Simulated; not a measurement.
```
! title: CaNiAu in the AlB2 type: electron–phonon coupling and resistivity
! method: DFT PBE, scalar-relativistic, plane waves, PAW; PAW set soft_1
! program: unnamed code
! settings of one run: cutoff 420 eV, 6×6×6 k-mesh, Methfessel-Paxton occupations, smearing width 0.2 eV, 18×18×12 scattering mesh, 3×3×2 q-mesh, PAW set soft 1
! cost: 8 runs, 26 min in all on 4 threads of Arm Neoverse V2, shared host (the runs of this entry)
! notes: The structure was built from a prototype and need not be the compound’s stable phase. This run has no spin polarisation, although Ni can carry a moment. The resistivity is not converged: the component that moves most changes by 12 % between the two finest meshes at 300 K. No spin–orbit coupling, which matters for Au. The structure is a hand-built model. In the run quoted no mode is imaginary at the wavevectors of the 3×3×2 mesh; wavevectors off that mesh are interpolated. Only scattering by harmonic phonons counts; impurities, grain boundaries and thermal expansion are left out. The structure was built by hand as an ordered model, and its stability against other phases was not tested.
! run: PBE, q 3×3×2, k 6×6×6, scattering 18×18×12 (scattering mesh 18×18×12)
! coupling constant λ: 0.169
! log mean phonon energy ħω_log: 9.99 meV
! states at the Fermi level: 0.992 states/eV/spin/cell
! resistivity at 300 K: 8.18, 8.18, 28.8 μΩ cm (xx, yy, zz)
! Drude plasma energy: 4.89, 4.89, 3.36 eV (xx, yy, zz)
! resistivity times mean free path: 10.2, 10.2, 30.0 × 10⁻¹⁶ Ω m² (xx, yy, zz)
! Hall coefficient at 300 K: -29, -29, -9.1 (field along x, y, z) × 10⁻¹¹ m³/C
! change between its two finest scattering meshes: λ 2 %, resistivity at 300 K 12 %
! time of that run: 13 min
CELL_PARAMETERS angstrom
4.31000 0.00000 0.00000
-2.15500 3.73257 0.00000
0.00000 0.00000 3.92057
ATOMIC_POSITIONS crystal
Ca 0.00000 0.00000 0.00000
Au 0.33333 0.66667 0.50000
Ni 0.66667 0.33333 0.50000
```

[Logs are printed without paths, hosts, clocks, repeated set-up lines and the standing remarks that a program may print on its own settings, such as how far it seeks lower states.]

[Hosts, paths, dates, database ids (printed as entryN), source tags and the programs' standing remarks are cut or masked in the printed files.]
